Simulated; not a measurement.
# How settings change the result for glassy 76Al2O3-24P2O5 (mol %) (137 atoms), part 2 of 2

Aim: see how far forces, energy, pressure and gap of glassy 76Al2O3-24P2O5 (mol %) (137 atoms) move when the settings change, and what each change costs. A setting counts as converged where the r.m.s. difference of forces stays under 1 % of the r.m.s. force.

Kohn-Sham DFT, PBE, PAW (set soft_2), plane waves.

The cell: 38 Al, 12 P and 87 O. The quench rate of 50 K/ps is many orders above laboratory rates. The network of bonds at the start is that of the classical potential that made the cell. Sampling is at Γ alone, for a cell whose shortest periodic width is 12 Å.

So far. Step 6 (Functional HSE06): Forces differ from the reference by 211 meV/Å r.m.s., 20 % of their size; the pressure by -5.8 GPa and the gap by +1.7 eV. It took 3 min and 15 cycles; the reference's time can't be set against it, since the two runs asked for unlike analyses. Step 7 (With basis.precision = "f64" and scf.eigensolver.kind = …): Forces differ from the reference by 0.012 meV/Å r.m.s., 0.0012 % of their size, well within a tolerance of 1 %.

## 9. The reference in detail (continued)

Valence density in the ac plane at fractional y = 0.343, with atoms of Al and P and O within 0.2 Å of it. It is the smooth field of the valence electrons, not physical close to the nuclei.

Values in e/Å³, 13 rows by 16 columns, each cell a mean:
```
0.1 0.1 0.4 1.2 0.4 0.1 0.2 0.3 0.9 2.1 0.5 0.1 1.4 3.4 0.6 0.1
0.1 0.1 0.2 0.2 0.1 0.1 0.2 0.2 1.7 4.8 0.7 0.1 1.0 2.4 0.5 0.2
0.1 0.4 2.0 0.7 0.1 0.5 0.6 0.2 0.3 0.4 0.1 0.0 0.1 0.1 0.1 0.1
0.1 0.6 2.9 1.2 0.2 0.2 0.3 0.3 1.5 1.0 0.1 0.0 0.1 0.1 0.2 0.2
0.1 0.1 0.2 0.2 0.1 0.2 0.2 0.3 2.0 1.5 0.2 0.2 0.3 0.2 0.6 0.7
0.1 0.2 0.3 0.1 0.1 0.2 0.2 0.1 0.2 0.2 0.2 2.5 4.3 0.6 0.2 0.2
0.1 1.8 3.7 0.4 0.0 0.0 0.0 0.1 0.2 0.1 0.1 0.9 1.5 0.2 0.0 0.0
0.3 0.9 1.5 0.2 0.2 0.4 0.2 0.1 0.1 0.1 0.1 0.1 0.1 0.1 0.4 0.8
0.8 0.2 0.2 0.2 0.3 0.6 0.3 0.7 0.7 0.1 0.3 2.3 1.4 0.4 2.1 4.9
0.2 0.3 2.5 2.7 0.4 0.1 0.3 3.3 3.8 0.4 0.3 1.7 1.4 0.5 0.8 0.8
0.0 0.2 2.1 2.2 0.2 0.1 0.1 0.4 0.5 0.1 0.1 0.1 0.3 1.6 1.0 0.1
0.1 0.1 0.1 0.2 0.0 0.0 0.2 0.4 0.3 0.4 0.3 0.1 0.2 1.0 0.6 0.1
0.1 0.2 0.3 0.6 0.2 0.1 0.7 1.5 0.7 0.4 0.4 0.1 0.1 0.2 0.1 0.1
```
Columns run along a (11.6 Å), rows up along c (11.6 Å). Atoms in or near the plane, at fractional coordinates: Al at (0.61, 0.54), Al at (0.13, 0.09), Al at (0.29, 0.68), P at (0.57, 0.02), O at (0.95, 0.34), O at (0.75, 0.55), O at (0.50, 0.26), O at (0.18, 0.23), O at (0.58, 0.89), O at (0.82, 0.92).

Mean Löwdin charges: Al +1.37, O -0.82, P +2.26 e (they miss 1.2 % of the electrons, so they add up to more than the cell's charge).

## 10. Distances and neighbours

These statistics describe the geometry on which the runs were made.

Density 2.94 g/cm³, 11.50 Å³ an atom.

g(r), total and by pair (bins of 0.2 Å):

```tsv
r (Å)	total	O-O	O-Al	O-P	Al-Al	Al-P	P-P
1.40	0.12	0.00	0.00	1.10	0.00	0.00	0.00
1.60	1.78	0.00	1.51	11.25	0.00	0.00	0.00
1.80	2.53	0.00	7.18	0.00	0.00	0.00	0.00
2.00	0.31	0.00	0.87	0.00	0.00	0.00	0.00
2.20	0.07	0.00	0.20	0.00	0.00	0.00	0.00
2.40	0.63	1.47	0.10	0.00	0.00	0.00	0.00
2.60	0.99	2.19	0.11	0.00	0.89	0.00	0.00
2.80	1.34	2.75	0.19	0.15	1.75	0.33	0.00
3.00	1.07	1.33	0.55	0.40	2.69	1.82	0.98
3.20	1.13	0.93	0.83	0.47	2.49	4.49	0.00
3.40	0.78	0.52	0.92	0.94	1.58	0.48	0.00
3.60	0.86	0.59	1.23	1.21	0.40	0.42	0.00
3.80	1.03	0.63	1.46	1.70	0.42	0.76	0.58
4.00	1.10	0.64	1.62	1.68	0.65	0.51	1.06
4.20	1.19	0.72	1.58	1.91	0.65	1.26	2.48
4.40	1.08	0.91	1.29	1.21	0.85	0.85	2.32
4.60	1.02	1.02	0.97	1.06	0.99	1.17	2.04
4.80	1.02	1.45	0.67	0.44	0.99	1.31	1.53
5.00	0.97	1.40	0.58	0.46	0.93	1.33	1.38
5.20	0.98	1.27	0.63	0.77	1.38	0.96	0.64
5.40	1.02	1.21	0.85	0.86	1.06	0.89	1.19
5.60	0.98	1.04	0.85	1.06	1.16	1.06	1.10
```

Bonds by pair of elements; cutoffs follow the first minimum of g(r), held within bounds set by covalent radii, and pairs that aren't listed don't count as bonded:

```tsv
pair A-B	cutoff (Å)	bonds	mean length (Å)	spread (Å)	shortest (Å)	B about A	A about B
O-Al	2.38	166	1.80	0.123	1.61	1.91	4.37
O-P	1.98	48	1.53	0.025	1.47	0.552	4
```

How many atoms have how many bonded neighbours:

```tsv
element	mean	2	3	4	5	6
Al	4.37	0	0	26	10	2
O	2.46	50	34	3	0	0
P	4	0	0	12	0	0
```

Bond angles (no mean is given where the spread exceeds 20°):

```tsv
angle	count	mean (°)	spread (°)
O-Al-O	286	-	-
Al-O-Al	119	116	18.5
O-P-O	72	109	5
Al-O-P	50	146	15.8
P-O-P	1	149	0
```

Oxygen atoms by the number of network formers (Si, P, Ge, B, Al, As, Ga) bound to them:

```tsv
network formers bound to O	O atoms	per cent
0	0	0
1	0	0
2	50	57.5
3	34	39.1
4	3	3.4
```

Network units: each former by its oxygen neighbours and how many of them bridge to another former:

```tsv
former	O neighbours	bridging O	atoms
P	4	4	12
Al	4	4	26
Al	5	5	10
Al	6	6	2
```

Bond length by coordination (bonds to H left out):

```tsv
element	coordination	atoms	mean bond length (Å)
Al	4	26	1.76
Al	5	10	1.87
Al	6	2	1.93
O	2	50	1.65
O	3	34	1.82
O	4	3	1.9
```

Rings of the network by King's shortest-path rule, up to 12 atoms, one path for each pair of neighbours; H, halogens, alkali and alkaline-earth atoms are left out, and the last column divides by all other atoms, bonded or not:

```tsv
ring size (atoms)	rings	per network atom
4	16	0.117
6	31	0.226
8	61	0.445
10	56	0.409
12	24	0.175
```

For some of the pairs, g(r) has its first main peak near 2.8 Å (O-O), 1.8 Å (O-Al), 1.5 Å (O-P), 3.1 Å (Al-Al) and 3.1 Å (Al-P). With the cutoffs above, 68 % of Al atoms have 4, 57 % of O atoms have 2 and all P atoms have 4 bonded neighbours. 58 % of the oxygens bridge two formers (P and Al) and 0 % are non-bridging; 39 % join three; 3 % join four. The commonest Al unit has 4 oxygens, 4 of them shared with other formers (26 of 38 atoms). Rings of 8 atoms are the most common (32 % of those counted); sizes run from 4 to 12, where the search stops.

A closer look about P40, one of the 12 P atoms: 11 atoms, nearest first, numbered in the order of the input, with positions taken from that point.

```tsv
atom	x	y	z	distance (Å)	bonds	Löwdin charge (e)	Fx	Fy	Fz (eV/Å)
P40	0.00	0.00	0.00	0.00	4	2.27	0.64	-2.06	3.11
O73	-0.70	0.85	0.98	1.47	2	-0.78	-1.19	1.84	1.20
O122	1.42	0.45	-0.25	1.51	2	-0.78	0.17	0.19	-0.85
O135	-0.11	-1.42	0.59	1.55	2	-0.81	0.95	-0.18	-1.02
O114	-0.84	-0.05	-1.30	1.55	2	-0.72	1.09	0.95	-2.29
P41	-2.21	-0.28	-1.98	2.98	4	2.28	-2.36	-0.34	-0.42
Al21	3.06	0.50	0.52	3.15	4	1.44	-1.27	-1.89	-0.08
Al33	-0.77	-2.72	1.58	3.23	4	1.40	0.37	2.75	1.35
Al28	-1.38	1.74	2.44	3.30	6	1.30	-0.21	-0.06	-0.02
O115	-2.69	-1.59	-1.40	3.43	2	-0.80	0.10	-1.16	-0.19
O121	2.71	-0.15	2.12	3.44	2	-0.79	0.56	0.40	0.52
```

The column of bonds counts only the pairs O-Al within 2.38 Å, O-P within 1.98 Å; other neighbours, such as metal atoms beside each other in a compound, aren't counted, and periodic images can show an atom twice.

## 11. Summary of results

- free energy per atom: -576.6272 eV/atom
- pressure: 9.293 GPa
- r.m.s. force component: 1.065 eV/Å
- gap (highest filled to lowest empty level): 3.506 eV
- wall time of the 6 DFT runs: 11 min

In words: No finished run tests a higher cutoff or a denser k-mesh on its own, so convergence there is open. Of the numerical variants, basis.precision = "f64" and scf.eigensolver.kind = "davidson" (0.0012 %) and support functions high (0.074 %) stay within 1 % of the reference; cutoff 300 eV (4.9 %) lies over 1 %. Among the changes of functional, dispersion, potentials or spin set against this reference, functional HSE06 moves the forces most, by 211 meV/Å r.m.s. (20 %). At 137 atoms the run with support functions high takes roughly 24 times the time of plane waves (whose run also made extra analyses, so the like-for-like ratio is larger), in 18 SCF cycles against 9. In energy the support functions at preset levels lie below plane waves at 420 eV. Their grid holds more waves than that cutoff, so part of the difference is likely the reference's own basis error. The gap changes by +1.72 eV with HSE06.

The highest filled and lowest empty levels differ by 3.51 eV (at Γ alone); a semilocal functional tends to put such gaps too low. In a disordered cell it changes from sample to sample, and tail or defect levels can set it. With the cutoffs above, 68 % of Al atoms have 4, 57 % of O atoms have 2 and all P atoms have 4 bonded neighbours. 58 % of the oxygens bridge two formers (P and Al) and 0 % are non-bridging; 39 % join three; 3 % join four.

Caveats: The force components of 1.1 eV/Å r.m.s. come partly from thermal motion and partly from the difference between the classical potential and DFT. The classical run held zero pressure, yet DFT finds 9.3 GPa in this frame, which points to a density or bond lengths far off those of this functional.

Measured cost of this study's runs, whether or not they are used above (Al38P12O87, 137 atoms, k-mesh 1×1×1), all on 8 threads of Intel Xeon Platinum 8488C (Sapphire Rapids), shared host:

| run | level | cutoff | runs | wall time |
| --- | --- | --- | --- | --- |
| SCF and DOS | PBE | 420 eV | 2 | 16 to 30 s each |
| SCF and DOS (altered settings) | PBE | 300 eV | 1 | 11 s |
| SCF and DOS | r2SCAN | 500 eV | 1 | 33 s |
| SCF and DOS | PBE, high-accuracy support functions | 631 eV | 1 | 6.3 min |
| SCF and DOS | HSE06 | 420 eV | 1 | 3 min |

[Logs are printed without paths, hosts, clocks, repeated set-up lines and the standing remarks that a program may print on its own settings, such as how far it seeks lower states.]

[Hosts, paths, dates, database ids (printed as entryN), source tags and the programs' standing remarks are cut or masked in the printed files.]
